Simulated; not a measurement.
**BiPd (P6_3/mmc): converging λ and the resistivity**

Wanted: the sensitivity of the electron–phonon results for BiPd (P6_3/mmc) to each numerical setting, wrong inputs included. The first relaxation steps of the session are not shown, so no cell shown is the starting entry, unless a step says so.

Main program and level: unnamed code; DFT PBEsol, scalar-relativistic, plane waves, PAW.

## Step 1: The cell after earlier relaxation steps

The structure is hexagonal, space group P6_3/mmc (No. 194). Conventional cell: a = 4.258 Å, b = 4.258 Å, c = 5.625 Å, α = 90.00°, β = 90.00°, γ = 120.00°. Nearest to Bi lie 6 Pd at 2.83 Å. Nearest to Pd lie 2 Pd at 2.81 Å and 6 Bi at 2.83 Å. Farther neighbours are not listed.

Structure file:

```cif
data_structure
_symmetry_space_group_name_H-M 'P 1'
_symmetry_Int_Tables_number 1
_cell_length_a 4.2582
_cell_length_b 4.2582
_cell_length_c 5.6249
_cell_angle_alpha 90.000
_cell_angle_beta 90.000
_cell_angle_gamma 120.000
_cell_volume 88.33
loop_
_atom_site_label
_atom_site_type_symbol
_atom_site_fract_x
_atom_site_fract_y
_atom_site_fract_z
_atom_site_occupancy
Bi1 Bi 0.33333 0.66667 0.25000 1
Bi2 Bi 0.66667 0.33333 0.75000 1
Pd3 Pd 0.00000 0.00000 0.00000 1
Pd4 Pd 0.00000 0.00000 0.50000 1
```

## Step 2: Relaxing tightly for phonons

Phonons are second derivatives about the minimum, so the remaining forces must be small: the thresholds are tightened. Earlier relaxation steps are not shown.

input.yaml reads:

```yaml
crystal:
  lattice:
    - [4.2582207729, 0.0, 0.0]
    - [-2.1291103865, 3.6877273643, 0.0]
    - [0.0, 0.0, 5.6249195665]
  atoms:
    - { symbol: Bi, position: [0.3333333333, 0.6666666667, 0.25] }
    - { symbol: Bi, position: [0.6666666667, 0.3333333333, 0.75] }
    - { symbol: Pd, position: [0.0, 0.0, 0.0] }
    - { symbol: Pd, position: [0.0, 0.0, 0.5] }
kpoints:
  mp_grid: { grid: [9, 9, 6] }
hamiltonian:
  xc: pbesol
scf:
  occupations: { method: methfessel_paxton, width: 0.2 }
output:
  forces: true
  stress: true
  eigenvalues: true
relax:
  adjacent_minimum: "off"
  f_tol: 0.001
  max_steps: 60
  cell: { stress_tol: 0.01 }
```

Run with:

```bash
> dft run input.yaml --threads 8 --pin off --max-ram 16384MiB --backend cpu --events-out ev --progress --plain --runs-dir out
```

Numbers of over 12 decimals in the logs are rounded to 6 here.

The program printed:

```text
[the first part of the log is left out]
  E_aug_tail   = -0.000484  (compensation charges beyond the density's cutoff)
  E_ewald      = -7854.322571
  E_core_change = 0.784553  (= ΣΔE_core)
  E_smearing   = -0.001123  (= −TS)
  E_closure    = -0.000000  (closes the sum)
  Σ components = -38298.591671   (vs F -38298.591671, Δ=0.00e0)
--- Forces (eV/Å), atoms counted from 1 ---
  atom   1  Bi    -0.00000000     0.00000000    -0.00000000
  atom   2  Bi     0.00000000    -0.00000000     0.00000000
  atom   3  Pd     0.00000000    -0.00000000     0.00000000
  atom   4  Pd     0.00000000     0.00000000     0.00000000
  max |Σ_I F_I| component: 1.85e-17 eV/Å
--- Stress (GPa, compression-positive) ---
       -0.000486      -0.000000      -0.000000
       -0.000000      -0.000486      -0.000000
       -0.000000      -0.000000       0.002021
  P = ⅓ Tr σ = 0.0003 GPa (0.003 kbar)
--- Band table (eV; the first three rows and the last of 48) ---
  k-point 0: bands = ["-69.5451", "-69.5312", "-35.3920", "-35.3333", "-35.3333", "-35.3162", "-35.3162", "-35.2147", "-7.9101", "-7.9101", "-7.8665", "-7.8639", "-7.8639", "-7.8553", "-7.8553", "-7.8482", "-7.8256", "-7.8256", "2.0526", "4.7810", "9.3386", "10.1597", "10.1597", "10.5504", "11.4382", "11.4382", "12.0259", "12.0259", "12.9088", "12.9088", "15.0418", "15.7296", "15.7296", "17.7356", "17.9918", "17.9918", "18.0212", "18.4829", "21.1423", "21.1423"]
  k-point 1: bands = ["-69.5442", "-69.5321", "-35.3802", "-35.3322", "-35.3322", "-35.3174", "-35.3174", "-35.2266", "-7.9070", "-7.9070", "-7.8668", "-7.8668", "-7.8651", "-7.8535", "-7.8535", "-7.8493", "-7.8278", "-7.8278", "2.1719", "4.4587", "9.7785", "10.2580", "10.2580", "10.6908", "11.5080", "11.5080", "11.8746", "11.8746", "12.7206", "12.7206", "14.6766", "16.0197", "16.0197", "16.6859", "17.9256", "17.9256", "18.1345", "19.5562", "21.1308", "21.1308"]
  k-point 2: bands = ["-69.5417", "-69.5347", "-35.3480", "-35.3290", "-35.3290", "-35.3205", "-35.3205", "-35.2593", "-7.8983", "-7.8983", "-7.8750", "-7.8750", "-7.8613", "-7.8522", "-7.8483", "-7.8483", "-7.8336", "-7.8336", "2.5224", "3.7751", "10.5418", "10.5418", "10.7076", "11.0448", "11.4702", "11.4702", "11.7067", "11.7067", "12.3587", "12.3587", "14.0551", "15.1685", "16.6427", "16.6427", "17.6993", "17.6993", "19.0396", "20.3268", "21.1801", "21.1801"]
  k-point 47: bands = ["-69.5381", "-69.5381", "-35.3259", "-35.3259", "-35.3255", "-35.3255", "-35.3036", "-35.3036", "-7.8899", "-7.8899", "-7.8731", "-7.8731", "-7.8487", "-7.8487", "-7.8462", "-7.8462", "-7.8253", "-7.8253", "3.9648", "3.9648", "9.9882", "9.9882", "10.8268", "10.8268", "11.2378", "11.2378", "12.0457", "12.0457", "12.0596", "12.0596", "12.7707", "12.7707", "13.3268", "13.3268", "19.0282", "19.0282", "21.1970", "21.1970", "22.0613", "22.0613"]
--- Relaxed structure (3 steps of the walk, 2 accepted, 1 SCFs on fresh bases) ---
  F+E_penalty+E_count = -38298.59167125 eV   max|allowed force component| = 3.238e-17 eV/Å   (the final SCF, on the basis selected at the relaxed cell)
  cell:  # Å, volume = 88.3041 Å³
    - [4.257654, 2.8863610576742707e-11, 0]
    - [-2.128827, 3.687237, 0]
    - [0, 0, 5.624828]
  atoms:
    - { symbol: Bi, position: [0.333333, 0.666667, 0.25] }
    - { symbol: Bi, position: [0.666667, 0.333333, 0.750000] }
    - { symbol: Pd, position: [0, 0, 0] }
    - { symbol: Pd, position: [0, 0, 0.5] }
```

It took 4.3 s on 8 threads of Arm Neoverse V2, shared host; peak memory 0.57 GiB.

Little changed from the start: no atom moved by 0.005 Å and no cell edge by 0.1 %.

This step gave:

```
pressure          : 3.50e-4 GPa
volume per atom   : 22.08 Å³
metallic on mesh  : yes
gap on the k-mesh : 0 eV
```

The largest force is now zero by symmetry and the largest stress component 0.0020 GPa, small enough for phonons.

## Step 3: Coupling and resistivity: k mesh 6×6×4

The k mesh carries the ground state and the response; it alone departs from the middle rung (q 2×2×2, k 4×4×4, scattering 8×8×8, Methfessel–Paxton 0.2 eV or Gaussian 0.15 eV for a magnet, default cutoff).

input.yaml reads:

```yaml
crystal:
  lattice:
    - [4.2576542658, 0.0, 0.0]
    - [-2.1288271329, 3.6872367547, 0.0]
    - [0.0, 0.0, 5.6248278959]
  atoms:
    - { symbol: Bi, position: [0.3333333333, 0.6666666667, 0.25] }
    - { symbol: Bi, position: [0.6666666667, 0.3333333333, 0.75] }
    - { symbol: Pd, position: [0.0, 0.0, 0.0] }
    - { symbol: Pd, position: [0.0, 0.0, 0.5] }
kpoints:
  mp_grid: { grid: [6, 6, 4] }
hamiltonian:
  xc: pbesol
scf:
  occupations: { method: methfessel_paxton, width: 0.2 }
output:
  eigenvalues: true
phonons:
  method: dfpt
  qmesh: [2, 2, 2]
  temperatures: { t_max: 1000, t_step: 50 }
  qpath:
    path:
      - [[0.0, 0.0, 0.0], [0.5, 0.0, 0.0], [0.33333333, 0.33333333, 0.0], [0.0, 0.0, 0.0], [0.0, 0.0, 0.5], [0.5, 0.0, 0.5], [0.33333333, 0.33333333, 0.5], [0.0, 0.0, 0.5]]
      - [[0.5, 0.0, 0.5], [0.5, 0.0, 0.0]]
      - [[0.33333333, 0.33333333, 0.5], [0.33333333, 0.33333333, 0.0]]
    npoints: 10
  electrical_resistivity:
    mesh: [8, 8, 8]
    temperatures: [20.0, 50.0, 80.0, 100.0, 150.0, 200.0, 273.0, 300.0, 400.0, 500.0, 600.0, 800.0]
  superconductivity: { mesh: [8, 8, 8], eliashberg_equations: false }
  electron_occupations: "off"
```

The program printed:

```text
Warning: phonons: the dynamical matrix that this run interpolates holds no multipole term above the dipole-dipole one, and a site of this crystal is no centre of inversion, so its interpolated transverse optical and acoustic branches and sound speeds can stay off near Gamma, and the density of states and the thermodynamics with them. What a run solves at a wave vector of phonons.qpoints, Gamma apart, where the deck admits one, is free of this, and under fd what a larger phonons.supercell samples
[...]
Crystal: 4 atoms, lattice volume = 88.304 Å³
Basis set: ecut = 420 eV, 1741 PW (Γ), exchange–correlation on 60×60×80 points (8 copies of the dense FFT grid, shifted against one another)
Bands: 40, of which v1, the nominal top of the filled ones, is band 33 counted from 1 (32 counted from 0)
Symmetry: 24 space group operations
k-points: 21 of 144
[...]
SCF iter   1: F=—  HF=-38298.614439 eV  |F-HF|=—  |Δ(HF+E_count)|=         —  Δρ=8.27e-3  dr2=7.38e-2  ethr=1.77e-3  ⟨swp⟩=6.2  Hψ=3284  notcnv=0
[...]
SCF iter   8: F=-38298.601769 eV  HF=-38298.601769 eV  |F-HF|=1.46e-11  |Δ(HF+E_count)|=  7.28e-12  S|Δr|=    0.00e0  Δρ=1.41e-7  dr2=9.48e-12  ethr=1.00e-12  ⟨swp⟩=9.7  Hψ=5269  notcnv=0
SCF 1 converged in 8 iterations: F = -38298.601769 eV  dr2 = 9.48e-12
[...]
iter 1 solved again at ethr=4.89e-8 eV; its pass at ethr=3.10e-3 eV (dr2=3.23e-5 eV) is discarded
SCF iter   1: F=—  HF=-38298.601789 eV  |F-HF|=—  |Δ(HF+E_count)|=         —  Δρ=3.85e-7  dr2=4.83e-11  ethr=4.89e-8  ⟨swp⟩=3.9  Hψ=5823  notcnv=0
eigensolver tolerance schedule: the retry pair's looser diagonalisation over-reported the residual by 668491.43 of it (diagonalisation noise at an unbounded share of the residual, at the tolerance the schedule requests for it); recorded, not acted on — ethr = c·dr2/N_el stays at c = 1.0e-1
[...]
SCF iter   2: F=—  HF=-38298.601769 eV  |F-HF|=—  |Δ(HF+E_count)|=   2.02e-5  S|Δr|=    0.00e0  Δρ=4.44e-7  dr2=6.30e-11  ethr=1.00e-12  ⟨swp⟩=4.0  Hψ=2447  notcnv=0
SCF iter   3: F=-38298.601769 eV  HF=-38298.601769 eV  |F-HF|=7.28e-12  |Δ(HF+E_count)|=  2.91e-11  S|Δr|=    0.00e0  Δρ=1.77e-7  dr2=8.16e-12  ethr=1.00e-12  ⟨swp⟩=3.9  Hψ=3062  notcnv=0
SCF 2 converged in 3 iterations: F = -38298.601769 eV  dr2 = 8.16e-12
[...]
phonons: the bands overlap, so this run is a metal and interpolates without the dipole-dipole term. If the crystal is really an insulator or semiconductor, its LO-TO splitting is missing
NSCF: frozen V_eff on 21 k-points
[...]
DFPT response loops at q = (0, 0, 0) (fractional): preconditioner auto → Kerker (q_TF=auto, 2.599 Å⁻¹) (partly filled bands, converged f_vac=0.013); β = 1.00, the filter's whole step (`scf.mixing.beta` (0.50) is not read by the response loops under this deck's `scf.mixing.preconditioner`; to damp them name `kerker` or `kerker_dos`, under which they read `scf.mixing.beta`, and type it under 1.00, their step now; both keys bind the ground state too); Broyden in place of MSR1
[...]
SCF iter   1: F=—  HF=-38298.614439 eV  |F-HF|=—  |Δ(HF+E_count)|=         —  Δρ=8.27e-3  dr2=7.38e-2  ethr=1.77e-3  ⟨swp⟩=6.2  Hψ=3284  notcnv=0
[...]
SCF iter   8: F=-38298.601769 eV  HF=-38298.601769 eV  |F-HF|=7.28e-12  |Δ(HF+E_count)|=  7.28e-12  S|Δr|=    0.00e0  Δρ=1.41e-7  dr2=9.48e-12  ethr=1.00e-12  ⟨swp⟩=2.3  Hψ=2721  notcnv=0
SCF 3 converged in 8 iterations: F = -38298.601769 eV  dr2 = 9.48e-12
[...]
SCF converged after 8 iterations
Stability not checked: this state was not tested for a lower state beside it, because cold or Methfessel-Paxton smearing, or corrected tetrahedra, fill the levels in a way that the test cannot read (fill_not_monotonic; see scf.lower_state_search)
Free energy (F): -38298.601769 eV
[...]
Internal energy: -38298.602530 eV  (E = F + TS)
E sigma→0 (E₀):  -38298.601959 eV
Entropy (-TS):   0.000761 eV (0.190 meV/atom)
Fermi energy:    14.807605 eV
[...]
--- Band table (eV; the first three rows and the last of 21) ---
  k-point 0: bands = [... 29 lower, 12.8966, 15.0263, 15.7327, 15.7327, 17.7354, 17.9925, 17.9925, 18.0324, ... 3 higher]
  k-point 1: bands = [... 29 lower, 12.5333, 14.3368, 15.9156, 16.3160, 16.3160, 17.8368, 17.8368, 18.5449, ... 3 higher]
  k-point 2: bands = [... 29 lower, 11.9935, 14.0717, 14.0717, 17.2638, 17.2638, 17.2638, 17.2638, 20.1167, ... 3 higher]
  k-point 20: bands = [... 29 lower, 12.0508, 12.7638, 12.7638, 13.3218, 13.3218, 19.0319, 19.0319, 21.2002, ... 3 higher]
--- Phonons (Γ-DFPT): 4 representative perturbations + reference (Σ response iterations 17) ---
  ASR residual: 8.891e-5 → 0.000e0 eV/Å²; symmetrization residual: 3.335e-7 eV/Å²
  ASR residual per site (eV/Å²): 8.89e-5 8.89e-5 8.88e-5 8.88e-5
  Γ frequencies (cm⁻¹): 0.00 0.00 0.00 87.45 87.45 96.23 96.23 103.07 104.93 143.75 143.75 185.87
--- Phonons (arbitrary-q DFPT): 4 irreducible q on the 2×2×2 mesh ---
  q = [0.0000, 0.0000, 0.0000] (star 1, of the zone-centre solve; hermiticity 8.15e-8, symmetrization 2.04e-12): -0.00 -0.00 0.00 87.45 87.45 96.23 96.23 103.07 104.93 143.75 143.75 185.87
  q = [0.0000, 0.0000, -0.5000] (star 1, 4 solved perturbations in 131 linear systems a pass and spin channel, the states on 47 of 144 k-point pairs; hermiticity 1.08e-7, symmetrization 1.88e-12): 53.90 53.90 53.90 53.90 85.92 85.92 129.02 129.02 129.02 129.02 140.80 140.80
[...]
sum rule: each row above includes the acoustic sum rule's correction from the zone centre's row sums; it moved no ω² by more than (0.48 cm⁻¹)²
  mesh force constants: q→R imaginary residual 2.23e-17; ASR residual 8.891e-5 → 0.000e0 eV/Å²; symmetrization residual 5.329e-15 eV/Å²
  interpolated dispersion: 93 rows × 12 modes
  density of states and harmonic sums: on the 18×18×12 q-mesh, interpolated from the force constants of a 2×2×2 supercell (no non-analytic term)
  largest difference from the sums on the solved wave vectors: F 9.85e-2 eV, S 1.31e-4 and C_V 3.22e-5 eV/K
  zero-point energy: 0.074217 eV/cell   skipped modes (ω ≤ 0): 3   left out of the sums: 6.43e-5 of the cell's modes: C_V's classical limit lies that fraction below 3 k_B per atom; for a crystal, a wire or a layer, F and S can be off by more, and a phonons.interpolated_qmesh denser along its periods is the remedy for the sampling
--- Electrical resistivity: potentials and phonons of a 2×2×2 supercell ---
  scattering by harmonic phonons alone, with no dipole-dipole term; scattering by other electrons, impurities, surfaces and spin disorder is left out, and so is spin–orbit coupling
  the resistivity is that of a variational response, whose dependence on the energy is improved iteratively
  at the Fermi level of each mesh (of a tensor a third of its trace):
           mesh   spin    states/(eV spin)  plasma energy (eV)         λ      λ_tr    ħω_log (meV)
          8×8×8                     0.9894              6.6743    0.4136    0.4296           9.163
          4×4×4                     0.9170              5.9336    0.4043    0.4310           9.291
  resistivity on the deck's mesh, µΩ·cm:
     T (K)       trace/3  mesh converged            xx            yy            zz    lowest order   relaxation time
     20.00     1.0277e-1              no     1.0500e-1     1.0500e-1     9.8314e-2       1.4783e-1         1.0786e-1
     50.00      1.1543e0              no      1.1582e0      1.1582e0      1.1464e0        1.2646e0          1.1699e0
     80.00      2.4758e0              no      2.4692e0      2.4692e0      2.4892e0        2.5789e0          2.4824e0
    100.00      3.3362e0              no      3.3218e0      3.3218e0      3.3648e0        3.4384e0          3.3352e0
    150.00      5.3994e0              no      5.3671e0      5.3671e0      5.4640e0        5.5190e0          5.3823e0
    200.00      7.3927e0              no      7.3439e0      7.3439e0      7.4904e0        7.5415e0          7.3621e0
    273.00      1.0249e1              no      1.0177e1      1.0177e1      1.0391e1        1.0447e1          1.0200e1
    300.00      1.1296e1              no      1.1217e1      1.1217e1      1.1455e1        1.1514e1          1.1242e1
    400.00      1.5155e1              no      1.5046e1      1.5046e1      1.5374e1        1.5447e1          1.5079e1
    500.00      1.9000e1              no      1.8860e1      1.8860e1      1.9280e1        1.9368e1          1.8904e1
    600.00      2.2841e1              no      2.2670e1      2.2670e1      2.3185e1        2.3288e1          2.2725e1
    800.00      3.0562e1              no      3.0325e1      3.0325e1      3.1035e1        3.1175e1          3.0409e1
  mean free path at 20 K (of a tensor a third of its trace): 1297 nm by what each carries, 1016 by the Fermi surface alone
  Hall coefficient in a weak field at 20 K (a third of the trace): -1.126e-10 m³/C (how far it moves between the two finest meshes is not known); by each state's relaxation time: -1.143e-10 m³/C; by a constant relaxation time: -1.100e-10 m³/C
[...]
the resistivity times a path that all electrons share, by the Fermi surface of the deck's mesh alone (a third of the trace): 1.046e-15 Ω·m²
  not converged in the mesh (λ; λ_tr; the resistivity at 20 K by 47.44 %; the resistivity at 50 K by 58.32 %; the resistivity at 80 K by 58.71 %; the resistivity at 100 K by 58.65 %; the resistivity at 150 K by 58.41 %; the resistivity at 200 K by 58.27 %; the resistivity at 273 K by 58.28 %; the resistivity at 300 K by 58.34 %; the resistivity at 400 K by 58.78 %; the resistivity at 500 K by 59.48 %; the resistivity [...]
  vibrations of 8 cells: unjudged by the run; compare a larger repeat
  the changes of the potential over all sites missed a rigid shift's by 0.00 % (the site terms' by 0.03 %)
  between the force constants' wavevectors the phonons are obtained by Fourier interpolation alone: phonons.electron_occupations is off
--- Superconductivity: potentials and phonons of a 2×2×2 supercell ---
  pairing by harmonic phonons, in the closed forms alone; spin fluctuations are left out, and so is spin–orbit coupling
           mesh         λ    ħω_log (meV)  μ* declared at (meV)
          8×8×8    0.4136           9.163               10.848
          4×4×4    0.4043           9.291               10.857
  λ by the species' shares of the modes' patterns: Bi 0.2404, Pd 0.1732
  transition temperature on the deck's mesh (K), isotropic and anisotropic, restricted to the Fermi surface (FSR) and over the full bandwidth (FBW), and the last with the density of states resolved in a narrower window:
        μ*   McMillan   Allen–Dynes      iso. FSR      iso. FBW    aniso. FSR    aniso. FBW  narrow window
      0.08      0.809         0.824             -             -             -             -              -
      0.10      0.537         0.546             -             -             -             -              -
      0.12      0.330         0.335             -             -             -             -              -
      0.13      0.249         0.252             -             -             -             -              -
      0.14      0.182         0.185             -             -             -             -              -
      0.16      0.088         0.089             -             -             -             -              -
      0.20      0.010         0.010             -             -             -             -              -
  not judged without the Eliashberg equations: between neighbouring meshes, the two finest first, λ moves by 2.23 %
  vibrations of 8 cells: unjudged by the run; compare a larger repeat
[...]
```

Wall time 63 s (8 threads); peak memory 1.1 GiB; 7.5 min of CPU time.

This step gave:

- zero point energy: 0.07422 eV/cell
- share of imaginary modes in the plain interpolation between solved wavevectors: 0
- highest frequency, solved or plainly interpolated: 192.1 cm⁻¹
- Debye temperature (second moment): 199 K
- resistivity at 300 K: 11.3 μΩ cm, mean of the axes
- coupling constant λ: 0.4136
- density of states at the Fermi level: 0.9894 states/eV a spin and cell
- log mean phonon energy ħω_log: 9.163 meV
- transport coupling constant λ_tr: 0.4213, 0.4213, 0.4463 (xx, yy, zz)
- Drude plasma energy: 6.639, 6.639, 6.744 eV (xx, yy, zz)
- resistivity times mean free path: 10.97, 10.97, 9.444 × 10⁻¹⁶ Ω m² (xx, yy, zz)
- second-moment phonon energy ħω₂: 10.85 meV

Solved on the 2×2×2 mesh alone; all other wavevectors are interpolated. The phonon branches at the labelled points (cm⁻¹):

```tsv
point	branch 1	branch 2	branch 3	branch 4	branch 9	branch 10	branch 11	branch 12
Γ	0	0	0	87	105	144	144	186
halfway	32	42	67	74	119	138	141	189
M	43	47	75	75	122	126	138	192
halfway	51	55	68	74	124	125	136	192
K	58	58	72	72	119	132	132	192
halfway	41	48	69	70	120	136	140	190
Γ	0	0	0	87	105	144	144	186
halfway	30	30	52	73	114	140	140	173
A	54	54	54	54	129	129	141	141
halfway	52	52	54	54	129	129	147	147
L	55	55	57	57	129	129	151	151
halfway	51	51	70	70	134	134	151	151
H	52	52	78	78	137	137	151	151
halfway	48	48	61	61	131	131	148	148
A	54	54	54	54	129	129	141	141
jump to L	55	55	57	57	129	129	151	151
halfway	45	49	69	72	123	126	136	180
M	43	47	75	75	122	126	138	192
jump to H	52	52	78	78	137	137	151	151
halfway	55	55	75	76	120	135	135	180
K	58	58	72	72	119	132	132	192
```

The Eliashberg function α²F has structure finer than the step of the table below, so its rows give means over 0.5 meV, whole bins alone (the curve runs from 0.093 to 23.7 meV). Peaks (meV: height): α²F 6.23: 0.327, 7.72: 0.176, 9.39: 0.274, 10.13: 0.202, 11.25: 0.296, 15.16: 0.286, 16.83: 0.219; α²F tr 6.23: 0.372, 7.72: 0.188, 9.39: 0.293, 10.13: 0.228, 11.06: 0.319, 15.16: 0.301, 16.83: 0.282.

Table of Eliashberg function α²F by phonon energy; means over each step:

```tsv
phonon energy (meV)	α²F	α²F tr
1.0	2.7e-5	4.1e-6
1.5	1.9e-4	1.0e-4
2.0	7.8e-4	3.1e-4
2.5	0.00241	0.00109
3.0	0.00538	0.00246
3.5	0.00987	0.00504
4.0	0.0157	0.00949
4.5	0.0257	0.0186
5.0	0.0468	0.0393
5.5	0.118	0.114
6.0	0.253	0.272
6.5	0.235	0.276
7.0	0.121	0.133
7.5	0.153	0.161
8.0	0.157	0.171
8.5	0.0954	0.105
9.0	0.112	0.117
9.5	0.192	0.205
10.0	0.165	0.184
10.5	0.136	0.157
11.0	0.249	0.277
11.5	0.168	0.180
12.0	0.0351	0.0347
12.5	0.0593	0.0495
13.0	0.110	0.0891
13.5	0.150	0.124
14.0	0.173	0.154
14.5	0.172	0.163
15.0	0.233	0.241
15.5	0.143	0.151
16.0	0.106	0.120
16.5	0.149	0.182
17.0	0.185	0.225
17.5	0.0749	0.0787
18.0	0.0275	0.0264
18.5	0.0234	0.0224
19.0	0.0219	0.0207
19.5	0.0216	0.0203
20.0	0.0217	0.0202
20.5	0.0221	0.0208
21.0	0.0218	0.0210
21.5	0.0213	0.0204
22.0	0.0226	0.0220
22.5	0.0238	0.0252
23.0	0.0293	0.0322
```

[end of part 1 of 7]

[Logs are printed without paths, hosts, clocks, repeated set-up lines and the standing remarks that a program may print on its own settings, such as how far it seeks lower states.]

[Hosts, paths, dates, database ids (printed as entryN), source tags and the programs' standing remarks are cut or masked in the printed files.]
